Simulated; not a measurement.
# 1T-MnCl2 monolayer in a perpendicular field, part 2 of 3

What dipole does a perpendicular field induce in the 1T-MnCl2 monolayer, and does the gap follow? A positive field points along +c.

Plane-wave DFT, PBE-D4, built-in PAW.

So far. Step 2 (Relaxation): The lattice constant a goes from 3.720 to 3.660 Å.

## Step 3: Single point, field 0

A sawtooth potential applies the field, turning back in the middle of the vacuum. With the dipole correction the typed value is the field outside the slab. The induced dipole is small, so the SCF threshold is tight.

The cell differs from the one that the last finished run ended in (c 34.959 → 20.796 Å).

input.yaml

```yaml
crystal:
  lattice:
    - [3.6595949929, 0.0, 0.0]
    - [-1.8297974965, 3.1693022314, 0.0]
    - [0.0, 0.0, 20.7957810421]
  atoms:
    - { symbol: Cl, position: [0.6666666667, 0.3333333333, 0.4327800904], spin: 0.12 }
    - { symbol: Mn, position: [0.0, 0.0, 0.5], spin: 4.37 }
    - { symbol: Cl, position: [0.3333333333, 0.6666666667, 0.5672199096], spin: 0.12 }
magnetization:
  spin_polarized: true
kpoints:
  mp_grid: { grid: [18, 18, 1] }
  band_path:
    path: [[0, 0, 0], [0.5, 0, 0], [0.33333333, 0.33333333, 0], [0, 0, 0]]
    npoints: 16
hamiltonian:
  xc: pbe
  dispersion: d4
scf:
  occupations: { method: fermi_dirac, width: 0.05 }
  convergence: { dr2_threshold: 1.0e-10 }
efield:
  axis: 3
  dipole_correction: true
  ramp_position: 0.97
  ramp_width: 0.06
  amplitude: 0
output:
  dos: { projected: true, e_range: [-6, 5] }
  bader: true
  write_potential: true
  write_density: true
  volumetric_format: npy
  elf: true
```

On the command line:

```console
dft run input.yaml --threads 2 --pin off --max-ram 3072MiB --backend cpu --events-out ev --progress --plain --runs-dir out
```

Numbers of over 12 decimals in the logs are rounded to 6 here.

Output:

```text
[...]
Crystal: 3 atoms, lattice volume = 241.197 Å³
Basis set: ecut = 420 eV, 4677 PW (Γ)
Bands: 21, of which v1, the nominal top of the filled ones, is band 15 counted from 1 (14 counted from 0)
Symmetry: 6 space group operations
k-points: 37 of 324 (time reversal used)
[...]
Starting moments: Σ|m| = 4.61 μB on 3 of 3 sites
[...]
SCF iter   1: F=—  HF=-6060.239132 eV  |F-HF|=—  |Δ(HF+E_count)|=         —  Δρ=2.08e-2 (↑2.08e-2 ↓9.85e-3)  dr2=5.82e-1  dr2_m=4.17e-1  M=5.000 μB ∫|m|=5.000 μB  β_m=1.00  ethr=2.02e-3  p=0.000 e·Å  D=1.53e-14 V/Å  ΔV_dip=-0.00 eV  dr2_dipole=2.48e-11  V_vac-E_F(+/−)=5.19/5.19 eV  ⟨swp⟩=1.0  Hψ=11412  notcnv=0
[...]
efield: sawtooth ramp at fractional position 0.9700 (set: `efield.ramp_position`, or a place that a band, a saddle search or an elastic batch's reference lends), width 0.0600; the density the first Hamiltonian is built on has a dipole p = 0.000 e·Å; the dipole correction subtracts the counter field D = 1.53e-14 V/Å, which shifts the + side's vacuum level by -0.00 eV against the − side's; the planar-averaged density in the ramp window peaks in size at 2.2e-7 e/Å³
[...]
SCF iter   2: F=—  HF=-6060.846563 eV  |F-HF|=—  |Δ(HF+E_count)|=   6.07e-1  Δρ=5.00e-3 (↑3.80e-3 ↓5.00e-3)  dr2=1.61e-1  dr2_m=2.30e-3  M=5.000 μB ∫|m|=5.000 μB  β_m=1.00  ethr=2.01e-3  p=0.000 e·Å  D=1.83e-6 V/Å  ΔV_dip=-0.00 eV  dr2_dipole=6.41e-11  V_vac-E_F(+/−)=4.85/4.85 eV  ⟨swp⟩=3.8  Hψ=3024  notcnv=0  defer=1  κ⁻¹=1.0e0(r=1)
density mixer auto → broyden: gapped, with few screened modes (density of states about μ 0.15 of a free-electron gas's, 12 screened modes)
SCF iter   3: F=—  HF=-6061.293600 eV  |F-HF|=—  |Δ(HF+E_count)|=   4.47e-1  Δρ=2.70e-3 (↑2.59e-3 ↓2.70e-3)  dr2=5.22e-2  dr2_m=2.22e-5  M=5.000 μB ∫|m|=5.000 μB  β_m=1.00  ethr=5.56e-4  p=-0.000 e·Å  D=-1.46e-6 V/Å  ΔV_dip=0.00 eV  dr2_dipole=1.04e-11  V_vac-E_F(+/−)=4.99/4.99 eV  ⟨swp⟩=3.1  Hψ=2803  notcnv=0  defer=14  κ⁻¹=5.2e-2(r=2)
[...]
SCF iter  14: F=-6061.638305 eV  HF=-6061.638305 eV  |F-HF|=1.09e-11  |Δ(HF+E_count)|=  3.09e-11  Δρ=2.24e-8 (↑1.96e-8 ↓2.24e-8)  dr2=2.21e-12  dr2_m=4.98e-14  M=5.000 μB ∫|m|=5.000 μB  ethr=1.00e-12  p=0.000 e·Å  D=1.08e-8 V/Å  ΔV_dip=-0.00 eV  dr2_dipole=1.53e-15  V_vac-E_F(+/−)=5.41/5.41 eV  ⟨swp⟩=2.5  Hψ=4372  notcnv=0
SCF 1 converged in 14 iterations: F = -6061.638305 eV  dr2 = 2.21e-12
[...]
this state was not tested for a lower state beside it, because the mixer in use, unlike msr1, does not test its closes by its own steps (another_mixer; see scf.mixing.algorithm and scf.lower_state_search)
NSCF: frozen V_eff on 49 k-points
efield: sawtooth ramp at fractional position 0.9700 (kept from the solve that this one continues, or follows in the run), width 0.0600; the density the first Hamiltonian is built on has a dipole p = 0.000 e·Å; the dipole correction subtracts the counter field D = 1.08e-8 V/Å, which shifts the + side's vacuum level by -0.00 eV against the − side's; the planar-averaged density in the ramp window peaks in size at 3.0e-7 e/Å³
SCF converged after 14 iterations
Magnetization: 5.0000 μB (17.0000 up, 12.0000 down)
Absolute magnetization: 5.0000 μB (∫|ρ↑−ρ↓|, with the PAW one-centre terms)
[...]
Per-site moments (μB) at R_I (Å): [(0.118951, 1.045043), (4.369335, 1.045043), (0.118951, 1.045043)]
Free energy (F): -6061.638305 eV
[...]
Internal energy: -6061.638305 eV  (E = F + TS)
E sigma→0 (E₀):  -6061.638305 eV
Fermi energy:    -2.239762 eV
Dipole field:    D = -0.000000 V/Å  (p = -0.000000 e·Å, saw-weighted, corrected)
Work function:   Φ+ = 5.4099 eV   Φ− = 5.4099 eV
Levels:          The Fermi level and band energies are counted from a zero that moves with the ramp; work functions are not
[...]
--- Band table (eV; the first three rows and the last of 74) ---
  k-point 0 ↑: bands = [... 11 lower, -5.2194, -5.1851, -5.1851, -4.7463, -3.0984, -3.0984, 0.6413, 2.0294, ... 2 higher]
  k-point 1 ↑: bands = [... 11 lower, -5.4003, -5.0830, -5.0196, -4.6865, -3.1645, -3.1125, 0.7477, 2.1540, ... 2 higher]
  k-point 2 ↑: bands = [... 11 lower, -5.4302, -5.0589, -4.8695, -4.5933, -3.3252, -3.1484, 1.0378, 2.4709, ... 2 higher]
  k-point 36 ↓: bands = [... 11 lower, -5.8801, -0.7837, -0.6046, -0.6046, 0.0886, 0.0886, 3.8284, 5.0544, ... 2 higher]
--- Bader charges: 3 sites ---
  site symbol  charge [e]  shift [e]    m [muB]
     0     Cl     -0.6721     0.0008     0.2191
     1     Mn      1.3443     0.0015     4.5618
     2     Cl     -0.6721     0.0008     0.2191
  estimated error of the sums over rays = 3.4e-4 e
```

The job ended after 37 s (2 threads of Arm Neoverse V2, shared host; peak memory 0.74 GiB; 71 s of CPU time).

Numbers from this step:

| Quantity | Value |
| --- | --- |
| dipole along the normal | -4.95e-8 e·Å |
| gap along the path | 1.705 eV |
| ionisation energy, upper face | 6.268 eV |
| electron affinity, upper face | 4.563 eV |
| gap, the smaller of path and mesh | 1.705 eV |

Running mean over a fixed 2.7 Å (it still follows the layers) of the planar mean; the ramp of the sawtooth is left out. Table of electron's electrostatic potential energy less the Fermi level by z:

z (Å), electron's electrostatic potential energy less the Fermi level (eV) and a bar from the least value:
```
     2.89       5.41 ##############################
     3.32       5.41 ##############################
     3.75       5.41 ##############################
     4.04       5.41 ##############################
     4.48       5.41 ##############################
     4.91       5.41 ##############################
     5.34       5.41 ##############################
     5.78       5.40 ##############################
     6.07       5.39 ##############################
     6.50       5.32 ##############################
     6.93       5.00 #############################
     7.37       3.88 ##########################
     7.80       2.11 #####################
     8.23       0.41 #################
     8.52      -0.65 ##############
     8.95      -2.64 #########
     9.39      -4.67 ####
     9.82      -5.83 #
    10.25      -6.12 
    10.54      -6.12 
    10.98      -5.83 #
    11.41      -4.67 ####
    11.84      -2.64 #########
    12.28      -0.65 ##############
    12.56       0.41 #################
    13.00       2.11 #####################
    13.43       3.88 ##########################
    13.86       5.00 #############################
    14.30       5.32 ##############################
    14.73       5.39 ##############################
    15.02       5.40 ##############################
    15.45       5.41 ##############################
    15.89       5.41 ##############################
    16.32       5.41 ##############################
    16.75       5.41 ##############################
    17.04       5.41 ##############################
    17.47       5.41 ##############################
    17.91       5.41 ##############################
```

The density of states has structure finer than the step of the table below, so its rows give means over 0.2 eV, whole bins alone (the curve runs from -6 to 2.82 eV). Peaks (eV: height): total -5.42: 24.7, -4.57: 9.57, -3.82: 10.1, -1.23: 8.20, -1.07: 9.04, 1.77: 21.6, 2.24: 9.90; up -5.42: 23.1, -4.57: 8.83, -3.16: 5.95, -2.80: 7.26, -2.36: 7.84, -1.23: 8.20, -1.07: 9.04; down -5.15: 5.67, -5.01: 5.65, -3.82: 8.34, 1.77: 21.6, 2.24: 9.90.

Table of density of states by energy, zero at the Fermi level of the run, which the smearing sets inside the gap; means over each step; values in states/eV a cell:

```csv
energy (eV),total,up,down
-5.8,2.11,1.76,0.354
-5.6,2.45,1.44,1.01
-5.4,6.26,4.64,1.62
-5.2,3.47,0.914,2.56
-5.0,3.46,0.799,2.66
-4.8,4.51,3.63,0.889
-4.6,4.73,3.98,0.749
-4.4,2.75,1.92,0.824
-4.2,3.13,1.35,1.79
-4.0,5.81,2.41,3.39
-3.8,7.22,1.90,5.32
-3.6,3.73,1.14,2.59
-3.4,3.14,0.955,2.19
-3.2,3.84,1.87,1.96
-3.0,1.80,0.228,1.58
-2.8,4.66,4.52,0.143
-2.6,3.77,3.77,0
-2.4,6.05,6.05,0
-2.2,0.293,0.293,0
-2.0,0,0,0
-1.8,0,0,0
-1.6,0,0,0
-1.4,0.295,0.295,0
-1.2,4.77,4.77,0
-1.0,4.96,4.96,0
-0.8,0.224,0.224,0
-0.6,0,0,0
-0.4,0,0,0
-0.2,0,0,0
0.0,0,0,0
0.2,0,0,0
0.4,0,0,0
0.6,0,0,0
0.8,0.312,0,0.312
1.0,1.66,0,1.66
1.2,2.46,0,2.46
1.4,2.32,0,2.32
1.6,3.90,0,3.90
1.8,5.23,0,5.23
2.0,0.237,0,0.237
2.2,5.85,0,5.85
2.4,3.78,0,3.78
2.6,0.458,0,0.458
```

Projected DOS per atom over height of the atomic layer and energy from the Fermi level. Layers: Cl Mn Cl from below.

Ten even steps from '0' (0.00 states/eV) to '9' (4.10 states/eV), each cell a mean:
```
010
080
070
050
040
000
000
000
000
242
010
000
020
090
222
303
616
313
333
313
313
111
```
Columns: height of the atomic layer (Å) from 9 to 11.8; rows upwards: energy from the Fermi level (eV) from -5.96 to 2.77.

Projected DOS per atom, spin up over height of the atomic layer and energy from the Fermi level. Layers: Cl Mn Cl from below.

Values in states/eV, 22 rows by 3 columns, each cell a mean:
```
0.00 0.00 0.00
0.00 0.00 0.00
0.00 0.00 0.00
0.00 0.00 0.00
0.00 0.00 0.00
0.00 0.00 0.00
0.00 0.00 0.00
0.00 0.00 0.00
0.00 0.00 0.00
0.83 1.95 0.83
0.28 0.78 0.28
0.00 0.00 0.00
0.18 1.14 0.18
0.33 4.10 0.33
0.24 1.11 0.24
0.44 0.16 0.44
0.79 0.33 0.79
0.58 0.33 0.58
1.27 1.35 1.27
0.43 0.55 0.43
0.99 0.45 0.99
0.61 0.39 0.61
```
Columns: height of the atomic layer (Å) from 9 to 11.8; rows upwards: energy from the Fermi level (eV) from -5.96 to 2.77.

Projected DOS per atom, spin down over height of the atomic layer and energy from the Fermi level. Layers: Cl Mn Cl from below.

Values in states/eV, 22 rows by 3 columns, each cell a mean:
```
0.06 0.77 0.06
0.30 3.38 0.30
0.04 3.02 0.04
0.05 2.41 0.05
0.03 1.65 0.03
0.00 0.00 0.00
0.00 0.00 0.00
0.00 0.00 0.00
0.00 0.00 0.00
0.00 0.00 0.00
0.00 0.00 0.00
0.00 0.00 0.00
0.00 0.00 0.00
0.00 0.00 0.00
0.73 0.03 0.73
1.06 0.16 1.06
1.92 0.42 1.92
0.83 0.12 0.83
0.35 0.06 0.35
1.11 0.16 1.11
0.61 0.24 0.61
0.16 0.07 0.16
```
Columns: height of the atomic layer (Å) from 9 to 11.8; rows upwards: energy from the Fermi level (eV) from -5.96 to 2.77.

Deep bands are left out, so band numbers here count from the lowest band kept and differ from the log's. The electronic bands at the labelled points (eV, zero at the Fermi level of the run, which the smearing sets inside the gap; # counts the bands kept):

```csv
point,up #8,up #9,up #10,up #11,down #7,down #8,down #9,down #10
Γ,-2.95,-2.51,-0.86,-0.86,1.19,1.19,1.44,2.28
halfway,-2.48,-2.30,-1.33,-0.99,1.04,1.55,1.68,2.12
M,-2.66,-2.51,-1.01,-0.94,0.85,1.74,1.78,2.39
halfway,-2.57,-2.45,-1.15,-1.05,1.14,1.71,1.71,2.29
K,-2.43,-2.43,-1.19,-1.19,1.46,1.64,1.64,2.33
halfway,-2.39,-2.37,-1.21,-1.19,1.31,1.32,1.76,2.14
Γ,-2.95,-2.51,-0.86,-0.86,1.19,1.19,1.44,2.28
```

Spin density in the ca plane at fractional y = 0.000, with atoms of Mn within 0.2 Å of it.

Ten even steps from '0' (0.0 e/Å³) to '9' (7.6 e/Å³), each cell a mean:
```
00000000000000000000000363000000000000000000
00000000000000000000000010000000000000000000
00000000000000000000000000000000000000000000
00000000000000000000000000000000000000000000
00000000000000000000000000000000000000000000
00000000000000000000000000000000000000000000
00000000000000000000000000000000000000000000
00000000000000000000000000000000000000000000
00000000000000000000000231000000000000000000
00000000000000000000000595000000000000000000
```
Columns run along c (16.0 Å, from fractional 0.08 to 0.85 of the cell), rows up along a (3.7 Å). Atoms in or near the plane, at fractional coordinates: Mn at (0.50, 0.00).

ELF of down spins in the ca plane at fractional y = 0.000, with atoms of Mn within 0.2 Å of it. It is the smooth field of the valence electrons, not physical close to the nuclei.

Ten even steps from '0' (0.00) to '9' (0.90), each cell a mean:
```
00000000000000000000003999300000000000000000
00000000000000000011210464012110000000000000
00000000000000000235662000366531000000000000
00000000000000001467886202688764100000000000
00000000000000002578886313688875200000000000
00000000000000002468886213688864200000000000
00000000000000001356774101577652100000000000
00000000000000000123431121134320000000000000
00000000000000000000102797201000000000000000
00000000000000000000004999400000000000000000
```
Columns run along c (16.0 Å, from fractional 0.08 to 0.85 of the cell), rows up along a (3.7 Å). Atoms in or near the plane, at fractional coordinates: Mn at (0.50, 0.00).

Valence density in the ca plane at fractional y = 0.000, with atoms of Mn within 0.2 Å of it. It is the smooth field of the valence electrons, not physical close to the nuclei.

Ten steps, logarithmic in the rise over the least value, from '0' (0 e/Å³) to '9' (24 e/Å³), each cell a mean:
```
00000000000000000000014897410000000000000000
00000000000000000000012454210000000000000000
00000000000000000000111121111000000000000000
00000000000000000001111101111100000000000000
00000000000000000011211000122100000000000000
00000000000000000001111000111100000000000000
00000000000000000001111111111100000000000000
00000000000000000000011333110000000000000000
00000000000000000000013676310000000000000000
00000000000000000000014898410000000000000000
```
Columns run along c (16.0 Å, from fractional 0.08 to 0.85 of the cell), rows up along a (3.7 Å). Atoms in or near the plane, at fractional coordinates: Mn at (0.50, 0.00).

The gap is 1.71 eV, with the valence edge 6.27 eV and the conduction edge 4.56 eV under the upper vacuum level.

## Step 4: Single point, field 0.1 V/Å

input.yaml, as its differences from that of step 3:

```diff
@@ -27,6 +27,4 @@
   ramp_width: 0.06
-  amplitude: 0
+  amplitude: 0.1
 output:
-  dos: { projected: true, e_range: [-6, 5] }
-  bader: true
   write_potential: true
@@ -34,2 +32 @@
   volumetric_format: npy
-  elf: true
```

Output:

```text
[...]
Crystal: 3 atoms, lattice volume = 241.197 Å³
Basis set: ecut = 420 eV, 4677 PW (Γ)
Bands: 21, of which v1, the nominal top of the filled ones, is band 15 counted from 1 (14 counted from 0)
Symmetry: 6 space group operations
k-points: 37 of 324 (time reversal used)
[...]
Starting moments: Σ|m| = 4.61 μB on 3 of 3 sites
[...]
k-point 1 ↑: bands = [... 11 lower, -5.4006, -5.0832, -5.0198, -4.6867, -3.1646, -3.1127, 0.7443, 2.1476, ... 2 higher]
  k-point 2 ↑: bands = [... 11 lower, -5.4305, -5.0591, -4.8698, -4.5935, -3.3254, -3.1485, 1.0341, 2.4527, ... 2 higher]
  k-point 36 ↓: bands = [... 11 lower, -5.8613, -0.7840, -0.6054, -0.6043, 0.0866, 0.0901, 3.8277, 5.0435, ... 2 higher]
[key lines of the parts left out:]
SCF converged after 14 iterations
Magnetization: 5.0000 μB (17.0000 up, 12.0000 down)
Free energy (F): -6061.639588 eV
Fermi energy:    -2.240010 eV
Dipole field:    D = 0.019252 V/Å  (p = 0.025661 e·Å, saw-weighted, corrected)
```

Wall time 29 s (2 threads); peak memory 0.74 GiB.

The dipole is 0.0257 e·Å, and the gap 1.705 eV.

## Step 5: Atoms held, field -0.1 V/Å

input.yaml, as its differences from that of step 4:

```diff
@@ -27,3 +27,3 @@
   ramp_width: 0.06
-  amplitude: 0.1
+  amplitude: -0.1
 output:
```

Output:

```text
[...]
Crystal: 3 atoms, lattice volume = 241.197 Å³
Basis set: ecut = 420 eV, 4677 PW (Γ)
Bands: 21, of which v1, the nominal top of the filled ones, is band 15 counted from 1 (14 counted from 0)
Symmetry: 6 space group operations
k-points: 37 of 324 (time reversal used)
[...]
Starting moments: Σ|m| = 4.61 μB on 3 of 3 sites
[...]
k-point 1 ↑: bands = [... 11 lower, -5.4006, -5.0832, -5.0198, -4.6867, -3.1646, -3.1127, 0.7443, 2.1476, ... 2 higher]
  k-point 2 ↑: bands = [... 11 lower, -5.4305, -5.0591, -4.8698, -4.5935, -3.3254, -3.1485, 1.0341, 2.4527, ... 2 higher]
  k-point 36 ↓: bands = [... 11 lower, -5.8613, -0.7840, -0.6054, -0.6043, 0.0866, 0.0901, 3.8277, 5.0435, ... 2 higher]
[key lines of the parts left out:]
SCF converged after 14 iterations
Magnetization: 5.0000 μB (17.0000 up, 12.0000 down)
Free energy (F): -6061.639588 eV
Fermi energy:    -2.240010 eV
Dipole field:    D = -0.019252 V/Å  (p = -0.025662 e·Å, saw-weighted, corrected)
```

It took 29 s on 2 threads; peak memory 0.74 GiB; 57 s of CPU time.

The dipole is -0.0257 e·Å, and the gap 1.705 eV.

## Step 6: Atoms held, field 0.5 V/Å

input.yaml, as its differences from that of step 5:

```diff
@@ -27,3 +27,3 @@
   ramp_width: 0.06
-  amplitude: -0.1
+  amplitude: 0.5
 output:
```

Output:

```text
[...]
Crystal: 3 atoms, lattice volume = 241.197 Å³
Basis set: ecut = 420 eV, 4677 PW (Γ)
Bands: 21, of which v1, the nominal top of the filled ones, is band 15 counted from 1 (14 counted from 0)
Symmetry: 6 space group operations
k-points: 37 of 324 (time reversal used)
[...]
Starting moments: Σ|m| = 4.61 μB on 3 of 3 sites
[...]
k-point 1 ↑: bands = [... 11 lower, -5.4076, -5.0896, -5.0270, -4.6905, -3.1688, -3.1168, 0.6284, 1.2701, ... 2 higher]
  k-point 2 ↑: bands = [... 11 lower, -5.4375, -5.0645, -4.8772, -4.5985, -3.3298, -3.1528, 0.8913, 1.4315, ... 2 higher]
  k-point 36 ↓: bands = [... 11 lower, -5.7882, -0.7916, -0.6148, -0.6095, 0.0717, 0.0895, 3.8100, 4.9419, ... 2 higher]
[key lines of the parts left out:]
SCF converged after 14 iterations
Magnetization: 5.0000 μB (17.0000 up, 12.0000 down)
Free energy (F): -6061.670397 eV
Fermi energy:    -2.246091 eV
Dipole field:    D = 0.096351 V/Å  (p = 0.128430 e·Å, saw-weighted, corrected)
```

It took 31 s on 2 threads; peak memory 0.74 GiB.

The dipole is 0.128 e·Å, and the gap 1.702 eV.

## Step 7: Single point, field -0.3 V/Å

input.yaml, as its differences from that of step 6:

```diff
@@ -27,4 +27,6 @@
   ramp_width: 0.06
-  amplitude: 0.5
+  amplitude: -0.3
 output:
+  dos: { projected: true, e_range: [-6, 5] }
+  bader: true
   write_potential: true
@@ -32 +34,2 @@
   volumetric_format: npy
+  elf: true
```

Output:

```text
[...]
Crystal: 3 atoms, lattice volume = 241.197 Å³
Basis set: ecut = 420 eV, 4677 PW (Γ)
Bands: 21, of which v1, the nominal top of the filled ones, is band 15 counted from 1 (14 counted from 0)
Symmetry: 6 space group operations
k-points: 37 of 324 (time reversal used)
[...]
Starting moments: Σ|m| = 4.61 μB on 3 of 3 sites
[...]
k-point 36 ↓: bands = [... 11 lower, -5.8243, -0.7865, -0.6089, -0.6057, 0.0805, 0.0911, 3.8220, 5.0064, ... 2 higher]
--- Bader charges: 3 sites ---
  site symbol  charge [e]  shift [e]    m [muB]
     0     Cl     -0.6619     0.0008     0.2208
     1     Mn      1.3442     0.0015     4.5616
     2     Cl     -0.6823     0.0007     0.2176
  estimated error of the sums over rays = 3.3e-4 e
[key lines of the parts left out:]
SCF converged after 14 iterations
Magnetization: 5.0000 μB (17.0000 up, 12.0000 down)
Free energy (F): -6061.649854 eV
Fermi energy:    -2.242019 eV
Dipole field:    D = -0.057775 V/Å  (p = -0.077011 e·Å, saw-weighted, corrected)
```

Elapsed: 38 s, on 2 threads; peak memory 0.74 GiB.

The dipole is -0.0770 e·Å, and the gap 1.704 eV.

[end of part 2 of 3]

[Logs are printed without paths, hosts, clocks, repeated set-up lines and the standing remarks that a program may print on its own settings, such as how far it seeks lower states.]

[Hosts, paths, dates, database ids (printed as entryN), source tags and the programs' standing remarks are cut or masked in the printed files.]

[Maps of the electrostatic potential energy from the program leave out the sawtooth potential of an applied field or a dipole correction, so their vacuum need not be flat; planar profiles and work functions include it.]

[The density of states shown here was stored with 400 of the rows of the run's finer table, so its peaks can read low, often by over a quarter, or be missed, and its means over a window can be off by a tenth or more.]
